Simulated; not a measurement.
# 3-layer 2H-MoSe2 (2H stacking) in a perpendicular field, part 2 of 3

What dipole does a perpendicular field induce in the 3-layer 2H-MoSe2 (2H stacking), and does the gap follow? A positive field points along +c.

Plane-wave DFT, PBE-D4, built-in PAW (the session's first sound run).

So far. Step 2 (Relaxation): The lattice constant a goes from 3.320 to 3.281 Å.

### Step 3. Atoms held, field 0

A sawtooth potential applies the field, turning back in the middle of the vacuum. With the dipole correction the typed value is the field outside the slab. The induced dipole is small, so the SCF threshold is tight.

The cell differs from the one that the last finished run ended in (c 64.593 → 34.155 Å).

The input, input.yaml:

```yaml
crystal:
  lattice:
    - [3.2810076408, 0.0, 0.0]
    - [-1.6405038204, 2.8414359669, 0.0]
    - [0.0, 0.0, 34.1550592031]
  atoms:
    - { symbol: Se, position: [0.3333333333, 0.6666666667, 0.2635041546] }
    - { symbol: Mo, position: [0.0, 0.0, 0.3125057827] }
    - { symbol: Se, position: [0.3333333333, 0.6666666667, 0.3615181202] }
    - { symbol: Se, position: [0.0, 0.0, 0.4509981793] }
    - { symbol: Mo, position: [0.3333333333, 0.6666666667, 0.5] }
    - { symbol: Se, position: [0.0, 0.0, 0.5490018207] }
    - { symbol: Se, position: [0.3333333333, 0.6666666667, 0.6384818798] }
    - { symbol: Mo, position: [0.0, 0.0, 0.6874942173] }
    - { symbol: Se, position: [0.3333333333, 0.6666666667, 0.7364958454] }
kpoints:
  mp_grid: { grid: [18, 18, 1] }
  band_path:
    path: [[0, 0, 0], [0.5, 0, 0], [0.33333333, 0.33333333, 0], [0, 0, 0]]
    npoints: 16
hamiltonian:
  xc: pbe
  dispersion: d4
scf:
  occupations: { method: fermi_dirac, width: 0.02585 }
  convergence: { dr2_threshold: 1.0e-10 }
efield:
  axis: 3
  dipole_correction: true
  ramp_position: 0.97
  ramp_width: 0.06
  amplitude: 0
output:
  dos: { projected: true, e_range: [-6, 5] }
  bader: true
  write_potential: true
  write_density: true
  volumetric_format: npy
  elf: true
```

On the command line:

```bash
$ dft run input.yaml --threads 4 --pin off --max-ram 12288MiB --backend cpu --events-out ev --progress --plain --runs-dir out
```

Numbers of over 12 decimals in the logs are rounded to 6 here.

The log of the run:

```text
[...]
Crystal: 9 atoms, lattice volume = 318.420 Å³
Basis set: ecut = 420 eV, 6343 PW (Γ)
Bands: 83, of which v1, the nominal top of the filled ones, is band 69 counted from 1 (68 counted from 0)
Symmetry: 6 space group operations
k-points: 37 of 324 (time reversal used)
[...]
SCF iter   1: F=—  HF=-47692.482188 eV  |F-HF|=—  |Δ(HF+E_count)|=         —  Δρ=4.08e-3  dr2=2.01e-1  ethr=1.77e-3  p=0.000 e·Å  D=3.85e-13 V/Å  ΔV_dip=-0.00 eV  dr2_dipole=1.36e-7  V_vac-E_F(+/−)=4.17/4.17 eV  ⟨swp⟩=7.7  Hψ=11971  notcnv=0  defer=5
efield: sawtooth ramp at fractional position 0.9700 (set: `efield.ramp_position`, or a place that a band, a saddle search or an elastic batch's reference lends), width 0.0600; the density the first Hamiltonian is built on has a dipole p = 0.000 e·Å; the dipole correction subtracts the counter field D = 3.85e-13 V/Å, which shifts the + side's vacuum level by -0.00 eV against the − side's; the planar-averaged density in the ramp window peaks in size at 1.5e-5 e/Å³
[...]
SCF iter   2: F=—  HF=-47692.484484 eV  |F-HF|=—  |Δ(HF+E_count)|=   2.30e-3  Δρ=2.70e-3  dr2=8.22e-2  ethr=1.45e-4  p=0.000 e·Å  D=4.42e-5 V/Å  ΔV_dip=-0.00 eV  dr2_dipole=3.73e-7  V_vac-E_F(+/−)=4.62/4.62 eV  ⟨swp⟩=2.9  Hψ=4682  notcnv=0  defer=208
[...]
SCF iter  13: F=-47692.484027 eV  HF=-47692.484027 eV  |F-HF|=2.18e-11  |Δ(HF+E_count)|=  6.55e-11  Δρ=7.26e-8  dr2=3.55e-11  ethr=1.00e-12  p=-0.000 e·Å  D=-3.81e-8 V/Å  ΔV_dip=0.00 eV  dr2_dipole=2.39e-13  V_vac-E_F(+/−)=4.52/4.52 eV  ⟨swp⟩=11.6  Hψ=10835  notcnv=0
SCF 1 converged in 13 iterations: F = -47692.484027 eV  dr2 = 3.55e-11
[...]
NSCF: frozen V_eff on 49 k-points
efield: sawtooth ramp at fractional position 0.9700 (kept from the solve that this one continues, or follows in the run), width 0.0600; the density the first Hamiltonian is built on has a dipole p = -0.000 e·Å; the dipole correction subtracts the counter field D = -3.81e-8 V/Å, which shifts the + side's vacuum level by +0.00 eV against the − side's; the planar-averaged density in the ramp window peaks in size at 1.2e-5 e/Å³
[...]
SCF converged after 13 iterations
Free energy (F): -47692.484027 eV
[...]
Internal energy: -47692.484027 eV  (E = F + TS)
E sigma→0 (E₀):  -47692.484027 eV
Fermi energy:    5.376185 eV
Dipole field:    D = 0.000000 V/Å  (p = 0.000001 e·Å, saw-weighted, corrected)
Work function:   Φ+ = 4.5170 eV   Φ− = 4.5170 eV
Levels:          The Fermi level and band energies are counted from a zero that moves with the ramp; work functions are not
[...]
--- Band table (eV; the first three rows and the last of 37) ---
  k-point 0: bands = [... 65 lower, 3.5211, 4.0262, 4.6857, 4.9177, 7.4721, 7.4721, 7.5044, 7.5044, ... 10 higher]
  k-point 1: bands = [... 65 lower, 3.7627, 4.0382, 4.6679, 4.8563, 7.3603, 7.3811, 7.4017, 7.5193, ... 10 higher]
  k-point 2: bands = [... 65 lower, 3.8811, 4.0443, 4.5554, 4.6553, 7.0784, 7.1021, 7.1171, 7.1187, ... 10 higher]
  k-point 36: bands = [... 65 lower, 2.5275, 4.5092, 4.5930, 4.6734, 6.1602, 6.1655, 6.1684, 6.7106, ... 10 higher]
--- Bader charges: 9 sites ---
  site symbol  charge [e]  shift [e]
     0     Se     -0.4858     0.0005
     1     Mo      0.9692     0.0011
     2     Se     -0.4836     0.0005
     3     Se     -0.4824     0.0005
     4     Mo      0.9652     0.0011
     5     Se     -0.4824     0.0005
     6     Se     -0.4836     0.0005
     7     Mo      0.9691     0.0011
     8     Se     -0.4857     0.0005
  estimated error of the sums over rays = 8.5e-4 e
```

Elapsed: 50 s, on 4 threads of Intel Xeon Platinum 8488C (Sapphire Rapids), shared host; peak memory 1.7 GiB; 3.2 min of CPU time.

The column dr2 measures how far the density is from self-consistency, as an energy; F and HF (Harris–Foulkes) agree once it is small.

This step gave:

```
gap on the k-mesh                  : 0.9796 eV
dipole along the normal            : 8.49e-7 e·Å
gap along the path                 : 0.9514 eV
smallest direct gap along the path : 1.487 eV
ionisation energy, upper face      : 4.975 eV
electron affinity, upper face      : 4.024 eV
gap, the smaller of path and mesh  : 0.9514 eV
```

Running mean over a fixed 2.7 Å (it still follows the layers) of the planar mean; the ramp of the sawtooth is left out. Electron's electrostatic potential energy less the Fermi level against z:

```tsv
z (Å)	electron's electrostatic potential energy less the Fermi level (eV)
4	4.52
5	4.51
6	4.47
7	3.52
8	0.0207
9	-4.55
10	-9.92
11	-10.1
12	-7.10
13	-1.61
14	-0.559
15	-2.46
16	-8.67
17	-10.2
18	-9.35
19	-3.15
20	-0.611
21	-1.19
22	-5.97
23	-10.1
24	-10.1
25	-5.66
26	-0.573
27	3.06
28	4.44
29	4.51
30	4.52
```

The density of states has structure finer than the step of the table below, so its rows give means over 0.2 eV, whole bins alone (the curve runs from -6 to 2.49 eV). Peaks (eV: height): -5.61: 15.1, -4.59: 20.9, -4.32: 29.3, -2.88: 15.6, -2.39: 17.0, 1.22: 18.1, 1.55: 31.8.

Table of density of states by energy, zero at the Fermi level of the run, which the smearing sets inside the gap; means over each step:

```tsv
energy (eV)	density of states (states/eV a cell)
-5.8	9.95
-5.6	11.1
-5.4	4.90
-5.2	4.43
-5.0	2.42
-4.8	6.02
-4.6	10.7
-4.4	10.2
-4.2	5.90
-4.0	6.01
-3.8	7.74
-3.6	11.2
-3.4	6.51
-3.2	5.00
-3.0	5.78
-2.8	10.5
-2.6	10.4
-2.4	11.8
-2.2	7.54
-2.0	7.86
-1.8	6.93
-1.6	7.92
-1.4	10.9
-1.2	7.00
-1.0	4.43
-0.8	1.90
-0.6	0.405
-0.4	0.0467
-0.2	0
0.0	0
0.2	0
0.4	0
0.6	1.53
0.8	4.77
1.0	7.63
1.2	11.8
1.4	13.2
1.6	16.0
1.8	10.6
2.0	9.08
2.2	8.41
```

Projected DOS per atom over height of the atomic layer and energy from the Fermi level. Layers: Se Mo Se Se Mo Se Se Mo Se from below.

Ten even steps from '_' (0.00 states/eV) to '@' (3.08 states/eV), each cell a mean:
```
..--..::==::..--..
::++::::++::::++::
::@@::::@@::::@@::
..##....**....##..
__::____::____::__
__________________
__________________
__________________
__..____..____..__
..==....==....==..
::++....==....++::
::::::::::::::::::
------------------
------------------
..::....::....::..
::--::::--::::--::
::::::::::::::::::
--::::::::::::::--
--::--::::::--::--
..................
::::::::..::::::::
------------------
```
Columns: height of the atomic layer (Å) from 9 to 25.2 (not evenly spaced); rows upwards: energy from the Fermi level (eV) from -5.96 to 2.41.

Electronic bands along the path, in eV, zero at the Fermi level of the run, which the smearing sets inside the gap:

```tsv
point	band 66	band 67	band 68	band 69	band 70	band 71	band 72	band 73
Γ	-1.86	-1.35	-0.69	-0.46	2.10	2.10	2.13	2.13
halfway	-1.89	-1.66	-1.57	-1.56	0.85	1.08	1.38	1.40
M	-1.50	-1.50	-1.39	-1.29	1.18	1.20	1.22	1.47
halfway	-2.54	-1.12	-1.02	-0.95	1.07	1.13	1.18	1.77
K	-2.85	-0.87	-0.78	-0.70	0.78	0.79	0.79	1.33
halfway	-1.76	-1.53	-1.50	-1.49	0.52	0.80	1.13	1.39
Γ	-1.86	-1.35	-0.69	-0.46	2.10	2.10	2.13	2.13
```

Valence density in the ca plane at fractional y = 0.667, with atoms of Se and Mo within 0.2 Å of it. It is the smooth field of the valence electrons, not physical close to the nuclei.

Ten steps, logarithmic in the rise over the least value, from '0' (0 e/Å³) to '9' (29 e/Å³), each cell a mean:
```
00000000000000000001111222111100000112211111
00000000000000000000111222111000000112211111
00000000000000000011111121111110000011111111
00000000000000000123322111123321000011112343
00000000000000000246742111236752100000124565
00000000000000001259962111248973100000125666
00000000000000001258852111248963100000124666
00000000000000000134432111124532100001113454
00000000000000000012221111112211000011111222
```
Columns run along c (16.0 Å, from fractional 0.05 to 0.52 of the cell), rows up along a (3.3 Å). Atoms in or near the plane, at fractional coordinates: Se at (0.26, 0.33), Se at (0.36, 0.33), Mo at (0.50, 0.33).

Electrostatic potential energy in the ca plane at fractional y = 0.667, with atoms of Se and Mo within 0.2 Å of it. With pseudopotentials it is smooth inside the atoms' cores, unlike the true potential.

Ten even steps from '0' (-38 eV) to '9' (10 eV), each cell a mean:
```
99999999999999999999988656789999999976788888
99999999999999999999998656789999999876688999
99999999999999999998888767888889999987788778
99999999999999999875568888875568999998886324
99999999999999999755646888755656899999872000
99999999999999999657755898747765899999860000
99999999999999999656755898746765899999861000
99999999999999999855557888854557999999874101
99999999999999999987778777887779999988887656
```
Columns run along c (16.0 Å, from fractional 0.05 to 0.52 of the cell; values clipped at the 3rd and 97th percentile), rows up along a (3.3 Å). Atoms in or near the plane, at fractional coordinates: Se at (0.26, 0.33), Se at (0.36, 0.33), Mo at (0.50, 0.33).

ELF in the ca plane at fractional y = 0.667, with atoms of Se and Mo within 0.2 Å of it. It is the smooth field of the valence electrons, not physical close to the nuclei.

Values, 5 rows by 16 columns, each cell a mean:
```
0.00 0.00 0.00 0.00 0.00 0.02 0.15 0.29 0.23 0.22 0.29 0.12 0.33 0.71 0.54 0.29
0.00 0.00 0.00 0.00 0.01 0.17 0.50 0.58 0.28 0.28 0.59 0.41 0.23 0.63 0.44 0.27
0.00 0.00 0.00 0.00 0.07 0.57 0.83 0.58 0.44 0.45 0.58 0.80 0.13 0.25 0.38 0.65
0.00 0.00 0.00 0.00 0.10 0.64 0.83 0.42 0.45 0.46 0.42 0.81 0.16 0.17 0.42 0.62
0.00 0.00 0.00 0.00 0.03 0.33 0.72 0.71 0.35 0.36 0.71 0.63 0.16 0.50 0.37 0.41
```
Columns run along c (16.0 Å, from fractional 0.05 to 0.52 of the cell), rows up along a (3.3 Å). Atoms in or near the plane, at fractional coordinates: Se at (0.26, 0.33), Se at (0.36, 0.33), Mo at (0.50, 0.33).

The gap is 0.95 eV, with the valence edge 4.98 eV and the conduction edge 4.02 eV under the upper vacuum level.

### Step 4. Single point, field 0.03 V/Å

input.yaml, as its differences from that of step 3:

```diff
@@ -31,6 +31,4 @@
   ramp_width: 0.06
-  amplitude: 0
+  amplitude: 0.03
 output:
-  dos: { projected: true, e_range: [-6, 5] }
-  bader: true
   write_potential: true
@@ -38,2 +36 @@
   volumetric_format: npy
-  elf: true
```

The log of the run:

```text
[...]
Crystal: 9 atoms, lattice volume = 318.420 Å³
Basis set: ecut = 420 eV, 6343 PW (Γ)
Bands: 83, of which v1, the nominal top of the filled ones, is band 69 counted from 1 (68 counted from 0)
Symmetry: 6 space group operations
k-points: 37 of 324 (time reversal used)
[...]
k-point 0: bands = [... 65 lower, 3.5276, 4.0264, 4.6853, 4.9184, 7.4677, 7.4677, 7.5015, 7.5015, ... 10 higher]
  k-point 1: bands = [... 65 lower, 3.7626, 4.0388, 4.6673, 4.8571, 7.3530, 7.3766, 7.4129, 7.5109, ... 10 higher]
  k-point 2: bands = [... 65 lower, 3.8796, 4.0460, 4.5541, 4.6568, 7.0695, 7.0947, 7.1122, 7.1385, ... 10 higher]
  k-point 36: bands = [... 65 lower, 2.5309, 4.5066, 4.5920, 4.6768, 6.1444, 6.1602, 6.1895, 6.7100, ... 10 higher]
[key lines of the parts left out:]
SCF converged after 18 iterations
Free energy (F): -47692.484419 eV
Fermi energy:    5.376132 eV
Dipole field:    D = 0.014853 V/Å  (p = 0.026137 e·Å, saw-weighted, corrected)
```

The job ended after 38 s (4 threads; peak memory 1.5 GiB).

The dipole is 0.0261 e·Å, and the gap 0.950 eV.

### Step 5. Atoms held, field -0.03 V/Å

input.yaml, as its differences from that of step 4:

```diff
@@ -31,3 +31,3 @@
   ramp_width: 0.06
-  amplitude: 0.03
+  amplitude: -0.03
 output:
```

The log of the run:

```text
[...]
Crystal: 9 atoms, lattice volume = 318.420 Å³
Basis set: ecut = 420 eV, 6343 PW (Γ)
Bands: 83, of which v1, the nominal top of the filled ones, is band 69 counted from 1 (68 counted from 0)
Symmetry: 6 space group operations
k-points: 37 of 324 (time reversal used)
[...]
k-point 0: bands = [... 65 lower, 3.5276, 4.0264, 4.6853, 4.9184, 7.4677, 7.4677, 7.5015, 7.5015, ... 10 higher]
  k-point 1: bands = [... 65 lower, 3.7626, 4.0388, 4.6673, 4.8571, 7.3530, 7.3766, 7.4129, 7.5109, ... 10 higher]
  k-point 2: bands = [... 65 lower, 3.8796, 4.0460, 4.5541, 4.6568, 7.0695, 7.0947, 7.1122, 7.1385, ... 10 higher]
  k-point 36: bands = [... 65 lower, 2.5309, 4.5066, 4.5920, 4.6768, 6.1444, 6.1602, 6.1895, 6.7100, ... 10 higher]
[key lines of the parts left out:]
SCF converged after 18 iterations
Free energy (F): -47692.484419 eV
Fermi energy:    5.376132 eV
Dipole field:    D = -0.014853 V/Å  (p = -0.026137 e·Å, saw-weighted, corrected)
```

Wall time 38 s (4 threads); peak memory 1.5 GiB; 2.5 min of CPU time.

The dipole is -0.0261 e·Å, and the gap 0.950 eV.

### Step 6. Single point, field 0.15 V/Å

input.yaml, as its differences from that of step 5:

```diff
@@ -31,3 +31,3 @@
   ramp_width: 0.06
-  amplitude: -0.03
+  amplitude: 0.15
 output:
```

The log of the run:

```text
[...]
Crystal: 9 atoms, lattice volume = 318.420 Å³
Basis set: ecut = 420 eV, 6343 PW (Γ)
Bands: 83, of which v1, the nominal top of the filled ones, is band 69 counted from 1 (68 counted from 0)
Symmetry: 6 space group operations
k-points: 37 of 324 (time reversal used)
[...]
k-point 0: bands = [... 65 lower, 3.6132, 4.0307, 4.6757, 4.9339, 7.3983, 7.3983, 7.4908, 7.4908, ... 10 higher]
  k-point 1: bands = [... 65 lower, 3.7618, 4.0540, 4.6547, 4.8753, 7.2702, 7.3688, 7.4388, 7.4489, ... 10 higher]
  k-point 2: bands = [... 65 lower, 3.8521, 4.0799, 4.5317, 4.6855, 6.9787, 7.0336, 7.1378, 7.2205, ... 10 higher]
  k-point 36: bands = [... 65 lower, 2.5875, 4.4558, 4.5837, 4.7339, 6.0538, 6.1595, 6.2787, 6.6950, ... 10 higher]
[key lines of the parts left out:]
SCF converged after 18 iterations
Free energy (F): -47692.493829 eV
Fermi energy:    5.374776 eV
Dipole field:    D = 0.074273 V/Å  (p = 0.130698 e·Å, saw-weighted, corrected)
```

Elapsed: 40 s, on 4 threads; peak memory 1.5 GiB.

The dipole is 0.131 e·Å, and the gap 0.916 eV.

### Step 7. Single point, field 0.25 V/Å

input.yaml, as its differences from that of step 6:

```diff
@@ -31,3 +31,3 @@
   ramp_width: 0.06
-  amplitude: 0.15
+  amplitude: 0.25
 output:
```

The log of the run:

```text
[...]
Crystal: 9 atoms, lattice volume = 318.420 Å³
Basis set: ecut = 420 eV, 6343 PW (Γ)
Bands: 83, of which v1, the nominal top of the filled ones, is band 69 counted from 1 (68 counted from 0)
Symmetry: 6 space group operations
k-points: 37 of 324 (time reversal used)
[...]
k-point 0: bands = [... 65 lower, 3.6863, 4.0383, 4.6611, 4.9596, 7.3259, 7.3259, 7.4779, 7.4779, ... 10 higher]
  k-point 1: bands = [... 65 lower, 3.7682, 4.0795, 4.6364, 4.9042, 7.1936, 7.3433, 7.3839, 7.3897, ... 10 higher]
  k-point 2: bands = [... 65 lower, 3.8212, 4.1255, 4.5055, 4.7233, 6.8943, 6.9757, 7.1492, 7.2098, ... 10 higher]
  k-point 36: bands = [... 65 lower, 2.6514, 4.3906, 4.5799, 4.7989, 5.9779, 6.1582, 6.3521, 6.6683, ... 10 higher]
[key lines of the parts left out:]
SCF converged after 18 iterations
Free energy (F): -47692.511257 eV
Fermi energy:    5.371831 eV
Dipole field:    D = 0.123811 V/Å  (p = 0.217870 e·Å, saw-weighted, corrected)
```

Elapsed: 40 s, on 4 threads; peak memory 1.5 GiB; 2.6 min of CPU time.

The dipole is 0.218 e·Å, and the gap 0.858 eV.

### Step 8. Atoms held, field -0.25 V/Å

input.yaml, as its differences from that of step 7:

```diff
@@ -31,4 +31,6 @@
   ramp_width: 0.06
-  amplitude: 0.25
+  amplitude: -0.25
 output:
+  dos: { projected: true, e_range: [-6, 5] }
+  bader: true
   write_potential: true
@@ -36 +38,2 @@
   volumetric_format: npy
+  elf: true
```

The log of the run:

```text
[...]
Crystal: 9 atoms, lattice volume = 318.420 Å³
Basis set: ecut = 420 eV, 6343 PW (Γ)
Bands: 83, of which v1, the nominal top of the filled ones, is band 69 counted from 1 (68 counted from 0)
Symmetry: 6 space group operations
k-points: 37 of 324 (time reversal used)
[...]
--- Bader charges: 9 sites ---
  site symbol  charge [e]  shift [e]
     0     Se     -0.4732     0.0005
     1     Mo      0.9692     0.0011
     2     Se     -0.4900     0.0005
     3     Se     -0.4760     0.0005
     4     Mo      0.9651     0.0011
     5     Se     -0.4888     0.0005
     6     Se     -0.4772     0.0005
     7     Mo      0.9690     0.0011
     8     Se     -0.4983     0.0005
  estimated error of the sums over rays = 8.7e-4 e
[key lines of the parts left out:]
SCF converged after 18 iterations
Free energy (F): -47692.511257 eV
Fermi energy:    5.371832 eV
Dipole field:    D = -0.123809 V/Å  (p = -0.217867 e·Å, saw-weighted, corrected)
```

Run time: 55 s. Hardware: 4 threads; peak memory 1.6 GiB.

The dipole is -0.218 e·Å, and the gap 0.858 eV.

### Step 9. Response, atoms held

This step: plane-wave DFT, PBE-D4, built-in PAW; response to a field along the normal, atoms held.

The dipoles give the slope, and the difference of two potentials shows where the field is screened.

This step gave:

```yaml
equivalent_conductor_thickness_p_eps_0ae: 16.91 Å
distance_between_the_outer_atoms: 16.16 Å
```

Dipole of the cell against applied field:

```tsv
applied field (V/Å)	dipole of the cell (e·Å)
-0.250	-0.218
-0.030	-0.0261
0.000	8.5e-7
0.030	0.0261
0.150	0.131
0.250	0.218
```

Local field over the applied field, running mean. From the potentials at -0.03 and 0.03 V/Å; running mean over 2.5 Å. Table of local field over applied field by z:

z (Å), local field over applied field and a bar:
```
        5      0.995 ##############################
        6      0.960 #############################
        7      0.783 #######################
        8      0.446 #############
        9      0.141 ####
       10      0.043 
       11      0.033 
       12      0.068 #
       13      0.190 #####
       14      0.241 #######
       15      0.157 ####
       16      0.052 #
       17      0.027 
       18      0.045 #
       19      0.135 ###
       20      0.237 #######
       21      0.207 ######
       22      0.081 ##
       23      0.036 
       24      0.038 
       25      0.112 ###
       26      0.392 ###########
       27      0.736 ######################
       28      0.946 ############################
       29      0.993 ##############################
```

Electrons, planar mean, per unit field. Table of induced electron density by z:

```tsv
z (Å)	induced electron density (e/Å³ per V/Å)
5	2.3e-5
6	1.9e-4
7	0.00127
8	0.00351
9	8.1e-4
10	-5.5e-4
11	2.2e-4
12	-4.7e-4
13	-0.00144
14	5.2e-4
15	9.6e-4
16	1.5e-4
17	-6.4e-5
18	1.4e-4
19	-8.1e-4
20	-0.00111
21	0.00171
22	5.4e-4
23	-2.8e-4
24	4.8e-4
25	-7.3e-4
26	-0.00313
27	-0.00164
28	-2.6e-4
29	-3.3e-5
```

The smaller of the gaps on the path and on the k-mesh, counted as 0 under 0.03 eV. Gap against applied field:

```tsv
applied field (V/Å)	gap (eV)
-0.250	0.858
-0.030	0.95
0.000	0.951
0.030	0.95
0.150	0.916
0.250	0.858
```

By hand: between -0.03 and 0.03 V/Å the dipole changes by 0.05227 e·Å, a slope of 0.8712 e·Å²/V. A perfect conductor of thickness t has p = ε₀AEt, so t = 180.95 × 0.8712 / 9.323 = 16.91 Å (e/ε₀ = 180.95 V·Å, A in Å²).

The induced dipole is that of a conductor 16.91 Å thick.

(Part 2 of 3 ends here.)

[Logs are printed without paths, hosts, clocks, repeated set-up lines and the standing remarks that a program may print on its own settings, such as how far it seeks lower states.]

[Hosts, paths, dates, database ids (printed as entryN), source tags and the programs' standing remarks are cut or masked in the printed files.]

[Maps of the electrostatic potential energy from the program leave out the sawtooth potential of an applied field or a dipole correction, so their vacuum need not be flat; planar profiles and work functions include it.]
